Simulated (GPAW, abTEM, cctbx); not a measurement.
## CsGeBr3: the scripts behind a bonding study

Short scripts, each with its output. The structure was built from the perovskite structure type, with a starting volume within about 10 % of a database entry's, and then relaxed; it need not be the stable form.

### 1. Relax the structure

```text
cell
1.0
     5.751901578    0.000000000    0.000000000
     0.000000000    5.751901578    0.000000000
     0.000000000    0.000000000    5.751901578
Cs Ge Br
1 1 3
Direct
0.000000000 0.000000000 0.000000000
0.500000000 0.500000000 0.500000000
0.000000000 0.500000000 0.500000000
0.500000000 0.000000000 0.500000000
0.500000000 0.500000000 0.000000000
```

```python
from ase.constraints import FixSymmetry
from ase.filters import FrechetCellFilter
from ase.io import read, write
from ase.optimize import BFGS
from ase.parallel import parprint
from gpaw import GPAW, PW, FermiDirac

atoms = read("start.vasp")
atoms.set_constraint(FixSymmetry(atoms))
atoms.calc = GPAW(mode=PW(570), xc="PBE", kpts={"size": (3, 3, 3), "gamma": True},
                 occupations=FermiDirac(0.05), maxiter=120, symmetry={"tolerance": 1e-5}, txt="relax.txt")
BFGS(FrechetCellFilter(atoms), maxstep=0.15).run(fmax=0.03, steps=40)
parprint("cell  %.4f %.4f %.4f  %.2f %.2f %.2f" % tuple(atoms.cell.cellpar()))
parprint("volume %.3f A^3, largest force %.3f eV/A, largest stress %.2f GPa" % (atoms.get_volume(), abs(atoms.get_forces()).max(), 160.218 * abs(atoms.get_stress()).max()))
atoms.set_constraint()
write("relaxed.vasp", atoms, direct=True)
```

```console
$ OMP_NUM_THREADS=1 mpirun -n 4 gpaw python run.py > gpaw.log
```

```text
      Step        Energy          fmax
BFGS:    0      -15.896212        0.429322
BFGS:    1      -15.903938        0.414621
BFGS:    2      -16.002301        0.013280
cell  5.5751 5.5751 5.5751  90.00 90.00 90.00
volume 173.280 A^3, largest force 0.000 eV/A, largest stress 0.06 GPa
```

Time: 12 s on 4 cores of Arm Neoverse V2 (shared host), peak memory 0.93 GiB.

### 2. Build the all-electron density and subtract free atoms

```text
cell
1.0
     5.575064430    0.000000000    0.000000000
     0.000000000    5.575064430    0.000000000
     0.000000000    0.000000000    5.575064430
Cs Br Ge
1 3 1
Direct
0.000000000 0.000000000 0.000000000
0.000000000 0.500000000 0.500000000
0.500000000 0.000000000 0.500000000
0.500000000 0.500000000 0.000000000
0.500000000 0.500000000 0.500000000
```

```python
import numpy as np
from ase.io import read
from ase.units import Bohr
from gpaw import GPAW, PW, FermiDirac
from gpaw.calculator import GPAW as OldGPAW
from gpaw.mpi import serial_comm, world
from scipy.special import erfc
from scipy.spatial import cKDTree

atoms = read("cell.vasp")
atoms.calc = GPAW(mode=PW(450), xc="PBE", kpts={"size": (4, 4, 4), "gamma": True},
                 occupations=FermiDirac(0.05), maxiter=120, symmetry={"tolerance": 1e-5}, txt="scf.txt")
atoms.get_potential_energy()
rho = atoms.calc.get_all_electron_density(gridrefinement=2)
moments = atoms.get_magnetic_moments() if atoms.calc.get_number_of_spins() == 2 else np.zeros(len(atoms))
total = atoms.get_magnetic_moment() if moments.any() else 0.0
if world.rank == 0:
    free = OldGPAW(mode=PW(450), xc="PBE", txt=None, communicator=serial_comm)
    neutral = atoms.copy()
    neutral.set_initial_magnetic_moments(None)
    free.initialize(neutral)
    free.set_positions(neutral)
    drho = rho - free.get_all_electron_density(gridrefinement=2)
    # GPAW starts from confined atoms: exchange their smooth part for that of the datasets' free atoms
    h = np.stack(np.meshgrid(*[np.fft.fftfreq(n, 1 / n) for n in drho.shape], indexing="ij"), -1)
    gabs = np.linalg.norm(h @ atoms.cell.reciprocal(), axis=-1)
    tails = np.fft.fftn(free.get_pseudo_density(gridrefinement=2))
    g, form, v0 = np.linspace(0, gabs.max(), 1500), {}, 0
    for e in set(atoms.symbols):
        idx = atoms.symbols.search(e)
        d = free.setups[idx[0]].data
        r, w = d.rgd.r_g * Bohr, d.rgd.r_g**2 * d.rgd.dr_g
        j0 = np.sinc(2 * g[:, None] * r)
        smooth = sum(f * p**2 for f, p in zip(d.f_j, d.phit_jg)) + np.sqrt(4 * np.pi) * d.nct_g
        full = sum(f * p**2 for f, p in zip(d.f_j, d.phi_jg)) + np.sqrt(4 * np.pi) * d.nc_g
        phase = sum(np.exp(-2j * np.pi * h @ s) for s in atoms.get_scaled_positions()[idx])
        tails -= np.interp(gabs, g, j0 @ (smooth * w)) * phase * drho.size / atoms.get_volume()
        form[e] = j0 @ (full * w)
        v0 += 2 * np.pi / 3 * 14.3996 * (full * w * r**2).sum() * len(idx)  # V A^3
    tails *= 0.5 * erfc((gabs - 1.8) / 0.25)  # the tails differ at long wavelengths alone
    drho += np.fft.ifftn(tails).real  # crystal minus superposed spherical free atoms
    np.save("drho.npy", drho)
    dv = atoms.get_volume() / drho.size
    print("grid", drho.shape, " electrons %.3f" % (rho.sum() * dv), " moved by bonding %.3f e" % (abs(drho).sum() * dv / 2))
    pts = np.indices(drho.shape).reshape(3, -1).T / drho.shape @ atoms.cell
    shifts = (np.indices((3, 3, 3)).reshape(3, -1).T - 1) @ atoms.cell
    images = (atoms.positions[None] + shifts[:, None]).reshape(-1, 3)
    dist, idx = cKDTree(images).query(pts, k=4)
    out = drho.ravel()[dist[:, 0] > 0.5]
    print("deformation density beyond 0.5 A of the nuclei: max %.3f, min %.3f e/A^3" % (out.max(), out.min()))
    tie = dist < dist[:, :1] + 1e-4
    q = -np.bincount((idx % len(atoms))[tie], (drho.ravel()[:, None] / tie.sum(1, keepdims=True) * tie)[tie], len(atoms)) * dv
    print("atom        x       y       z   Voronoi charge  moment")
    for a, s, c, m in zip(atoms, atoms.get_scaled_positions(), q, moments):
        print("%-2s%-3d %7.4f %7.4f %7.4f %10.3f %10.2f" % (a.symbol, a.index + 1, *s, c, m))
    np.savez("free.npz", g=g, **form)
    print("mean inner potential of superposed free atoms %.3f V" % (v0 / atoms.get_volume()))
    print("total magnetic moment %.3f muB" % total)
```

```console
$ OMP_NUM_THREADS=1 mpirun -n 4 gpaw python run.py > gpaw.log
```

```text
grid (56, 56, 56)  electrons 192.000  moved by bonding 0.742 e
deformation density beyond 0.5 A of the nuclei: max 0.041, min -0.047 e/A^3
atom        x       y       z   Voronoi charge  moment
Cs1    0.0000  0.0000  0.0000      0.168       0.00
Br2    0.0000  0.5000  0.5000     -0.164       0.00
Br3    0.5000  0.0000  0.5000     -0.164       0.00
Br4    0.5000  0.5000  0.0000     -0.164       0.00
Ge5    0.5000  0.5000  0.5000      0.324       0.00
mean inner potential of superposed free atoms 12.216 V
total magnetic moment 0.000 muB
```

Time: 6.3 s.

### 3. Fourier-transform the difference

```python
from cctbx import adptbx, crystal, miller, xray
from cctbx.eltbx import tiny_pse
import numpy as np

cs = crystal.symmetry(unit_cell=(5.5751, 5.5751, 5.5751, 90, 90, 90), space_group_symbol='Hall: -P 4 2 3')  # Pm-3m
atoms = [  # label, site, U (iso, or U11 U22 U33 U12 U13 U23 in A^2), occupancy
    ("Cs1", (0, 0, 0), 0.0000, 1),
    ("Br1", (0, 0.5, 0.5), 0.0000, 1),
    ("Ge1", (0.5, 0.5, 0.5), 0.0000, 1),
]
xs = xray.structure(crystal_symmetry=cs)
for label, site, u, occ in atoms:
    u = adptbx.u_cif_as_u_star(cs.unit_cell(), u) if isinstance(u, tuple) else u
    xs.add_scatterer(xray.scatterer(label, site=site, u=u, occupancy=occ))
xs.scattering_type_registry(table="wk1995")
drho = np.load("drho.npy")
T = np.array([[1, 0, 0], [0, 1, 0], [0, 0, 1]])  # conventional axes in terms of the primitive ones
dF = np.fft.ifftn(drho) * 173.28049  # electrons a conventional cell, indexed by primitive hkl
ms = miller.build_set(cs, anomalous_flag=False, d_min=0.9).sort("resolution")
iam = ms.structure_factors_from_scatterers(xs, algorithm="direct").f_calc()
p1 = xs.expand_to_p1()
z = np.array([tiny_pse.table(sc.scattering_type).atomic_number() for sc in p1.scatterers()])
x = np.array(p1.sites_frac())
free = np.load("free.npz")
print("static structure factors of the conventional cell: F in electrons, V (Mott-Bethe) in volts")
print("   h  k  l      d  |F| table  |F| free   |F| DFT   change   |V| free  |V| DFT  change %")
for h, d, table in list(zip(ms.indices(), ms.d_spacings().data(), iam.data()))[:16]:
    df = dF[tuple(np.rint(np.linalg.solve(T, h)).astype(int))]
    phase = np.exp(2j * np.pi * x @ h)
    f = sum(np.interp(1 / d, free["g"], free[sc.scattering_type]) * p for sc, p in zip(p1.scatterers(), phase))
    fz = (z * phase).sum()
    c = 14.3996 * d * d / (np.pi * cs.unit_cell().volume())
    v0, v1 = abs(fz - f) * c, abs(fz - f - df) * c
    print("%4d%3d%3d %7.4f %9.3f %9.3f %9.3f %8.3f %9.3f %8.3f %8s" % (h + (d, abs(table), abs(f), abs(f + df), abs(f + df) - abs(f), v0, v1, "%.1f" % (100 * (v1 / v0 - 1)) if v0 > 0.02 else "-")))
```

```console
$ python run.py
```

```text
static structure factors of the conventional cell: F in electrons, V (Mott-Bethe) in volts
   h  k  l      d  |F| table  |F| free   |F| DFT   change   |V| free  |V| DFT  change %
   0  1  0  5.5751    11.612    11.545    11.524   -0.021     0.374    0.391      4.6
   0  1  1  3.9422    46.087    46.129    45.860   -0.268     2.413    2.524      4.6
   1  1  1  3.2188   109.160   109.183   109.569    0.386     5.157    5.051     -2.1
   0  2  0  2.7875   157.682   157.771   157.928    0.157     7.035    7.003     -0.5
   0  2  1  2.4933     9.403     9.400     9.431    0.031     0.428    0.422     -1.2
   1  2  1  2.2760    40.560    40.552    40.619    0.067     1.569    1.559     -0.6
   0  2  2  1.9711   140.719   140.713   140.592   -0.121     5.271    5.283      0.2
   1  2  2  1.8584     8.522     8.417     8.386   -0.032     0.327    0.330      0.9
   0  3  0  1.8584     8.522     8.417     8.381   -0.037     0.327    0.331      1.0
   0  3  1  1.7630    37.035    37.000    37.042    0.042     1.233    1.230     -0.3
   1  3  1  1.6810    87.648    87.713    87.566   -0.147     3.011    3.022      0.4
   2  2  2  1.6094   129.692   129.578   129.441   -0.136     4.277    4.286      0.2
   0  3  2  1.5463     7.794     7.677     7.639   -0.038     0.273    0.276      0.9
   1  3  2  1.4900    34.409    34.363    34.368    0.005     1.036    1.035     -0.0
   0  4  0  1.3938   121.438   121.277   121.311    0.033     3.634    3.632     -0.0
   2  3  2  1.3522     7.109     7.017     6.977   -0.040     0.241    0.243      0.8
```

Time: 0.25 s on 1 core of Arm Neoverse V2 (shared host), peak memory 0.08 GiB.

### 4. Propagate a plane wave with and without the bonding term

```python
import abtem
import numpy as np
from ase.build import make_supercell
from ase.io import read

abtem.config.set({"dask.lazy": False, "fft": "fftw", "diagnostics.progress_bar": False})
M = [[0, -1, 0], [1, 0, 0], [0, 0, 1]]  # rows: x, y and beam direction in the primitive cell's axes
unit = make_supercell(read("cell.vasp"), M)
unit.set_cell(list(unit.cell.lengths()) + [90, 90, 90], scale_atoms=True)
unit.positions[:, 2] += 0.6969  # keeps atomic planes off the slice boundaries
unit.wrap()
slab = unit * (1, 1, 72)
print(slab.get_chemical_formula(), "| box %.2f x %.2f x %.2f A" % tuple(slab.cell.lengths()))

# change of the potential by bonding, from the DFT deformation density (Poisson's equation term by term)
drho = np.load("drho.npy")
prim = read("cell.vasp")
h = np.stack(np.meshgrid(*[np.fft.fftfreq(n, 1 / n) for n in drho.shape], indexing="ij"), -1).reshape(-1, 3).astype(int)
g2 = ((h @ prim.cell.reciprocal()) ** 2).sum(1)
keep = (g2 > 0) & (g2 < 2.5**2)
shape = (160, 160, 32)
vg = np.zeros(shape, complex)
hm = h[keep] @ np.array(M).T
move = np.exp(-2j * np.pi * hm[:, 2] * (0.6969 / unit.cell[2, 2] - 0.5 / shape[2]))  # the same shift, sampled at mid-points
vg[tuple(hm.T % np.array(shape)[:, None])] = -14.3996 / np.pi * (np.fft.fftn(drho).ravel() / drho.size)[keep] / g2[keep] * move
dV = np.fft.ifftn(vg).real * vg.size
dV = dV.reshape(160, 160, 4, 8).mean(3) * unit.cell[2, 2] / 4  # V A, projected in each slice
dV = np.tile(dV.transpose(2, 0, 1), (72, 1, 1))


def build(atoms):
    p = abtem.Potential(atoms, gpts=(160, 160), slice_thickness=[slab.cell[2, 2] / 288] * 288,
                        parametrization="lobato", projection="infinite", exit_planes=24).build()
    p.array[:] += BONDING * dV
    return p


def potentials():
    yield build(slab)  # atoms at rest


for label, BONDING in (("IAM", 0.0), ("DFT", 1.0)):
    print("=====", label)
    potential = build(slab)
    print("grid", potential.gpts, "slices", potential.num_slices)
    thickness = potential.exit_thicknesses
    wave = abtem.PlaneWave(energy=100000)
    dp = np.mean([wave.multislice(p).diffraction_patterns(max_angle="valid").array for p in potentials()], axis=0)
    hkl = [(0, 0, 0), (1, 0, 0), (1, 1, 0), (2, 0, 0), (2, 1, 0), (2, 2, 0), (3, 0, 0)]
    nx, ny = dp.shape[-2:]
    print("intensity of each beam, fraction of the incident wave")
    print("  t (A)" + "".join("%9s" % " ".join(map(str, h)) for h in hkl) + "  diffuse    total")
    grid = np.zeros((nx, ny), bool)
    grid[nx // 2 % 1::1, ny // 2 % 1::1] = True
    for t, a in list(zip(thickness, dp))[1:]:
        idx = [np.rint(np.array(M) @ np.linalg.solve([[1, 0, 0], [0, 1, 0], [0, 0, 1]], h)).astype(int) for h in hkl]
        print("%7.1f" % t + "".join("%9.5f" % a[nx // 2 + i[0] * 1, ny // 2 + i[1] * 1] for i in idx) + "%9.4f%9.4f" % (a[~grid].sum(), a.sum()))
```

```console
$ python run.py
```

```text
Br216Cs72Ge72 | box 5.58 x 5.58 x 401.40 A
===== IAM
grid (160, 160) slices 288
intensity of each beam, fraction of the incident wave
  t (A)    0 0 0    1 0 0    1 1 0    2 0 0    2 1 0    2 2 0    3 0 0  diffuse    total
   33.5  0.72175  0.00073  0.00186  0.01865  0.00050  0.01067  0.00048   0.0000   0.9943
   66.9  0.56171  0.00204  0.01199  0.03067  0.00105  0.01620  0.00026   0.0000   0.9862
  100.4  0.49377  0.00008  0.03425  0.02828  0.00029  0.01247  0.00032   0.0000   0.9801
  133.8  0.51856  0.00095  0.03272  0.01799  0.00038  0.00835  0.00005   0.0000   0.9725
  167.3  0.62912  0.00153  0.02509  0.00314  0.00047  0.00254  0.00003   0.0000   0.9680
  200.7  0.62883  0.00289  0.00891  0.00359  0.00086  0.00246  0.00008   0.0000   0.9607
  234.2  0.55022  0.00408  0.01524  0.00652  0.00059  0.00625  0.00012   0.0000   0.9537
  267.6  0.42787  0.00556  0.02801  0.00749  0.00048  0.01298  0.00019   0.0000   0.9458
  301.1  0.40171  0.00826  0.03718  0.00348  0.00050  0.00922  0.00018   0.0000   0.9374
  334.5  0.43226  0.00709  0.02453  0.00524  0.00074  0.00635  0.00052   0.0000   0.9315
  368.0  0.49411  0.01064  0.00811  0.00297  0.00071  0.00263  0.00031   0.0000   0.9255
  401.4  0.53307  0.01434  0.00524  0.00121  0.00070  0.00114  0.00027   0.0000   0.9159
===== DFT
grid (160, 160) slices 288
intensity of each beam, fraction of the incident wave
  t (A)    0 0 0    1 0 0    1 1 0    2 0 0    2 1 0    2 2 0    3 0 0  diffuse    total
   33.5  0.72305  0.00071  0.00175  0.01839  0.00051  0.01054  0.00048   0.0000   0.9943
   66.9  0.56303  0.00212  0.01182  0.03063  0.00103  0.01585  0.00026   0.0000   0.9861
  100.4  0.48775  0.00010  0.03529  0.02907  0.00029  0.01212  0.00032   0.0000   0.9800
  133.8  0.50302  0.00108  0.03492  0.01903  0.00037  0.00822  0.00005   0.0000   0.9724
  167.3  0.60997  0.00176  0.02824  0.00348  0.00045  0.00273  0.00003   0.0000   0.9679
  200.7  0.61758  0.00326  0.01045  0.00332  0.00087  0.00244  0.00011   0.0000   0.9605
  234.2  0.54817  0.00462  0.01469  0.00617  0.00061  0.00563  0.00015   0.0000   0.9534
  267.6  0.42608  0.00641  0.02711  0.00687  0.00051  0.01257  0.00023   0.0000   0.9453
  301.1  0.38955  0.00944  0.03830  0.00297  0.00055  0.00939  0.00021   0.0000   0.9367
  334.5  0.40773  0.00826  0.02710  0.00553  0.00081  0.00671  0.00058   0.0000   0.9306
  368.0  0.46869  0.01208  0.01002  0.00385  0.00079  0.00273  0.00035   0.0000   0.9244
  401.4  0.51943  0.01597  0.00507  0.00142  0.00079  0.00081  0.00032   0.0000   0.9148
```

Time: 5.2 s.

[Outputs are excerpts: Python notices, other lines and further rows are left out; steps that failed or that the build refused (PBEsol, TPSS) are not shown.]

[Logs are printed without paths, hosts, clocks, repeated set-up lines and the standing remarks that a program may print on its own settings, such as how far it seeks lower states.]
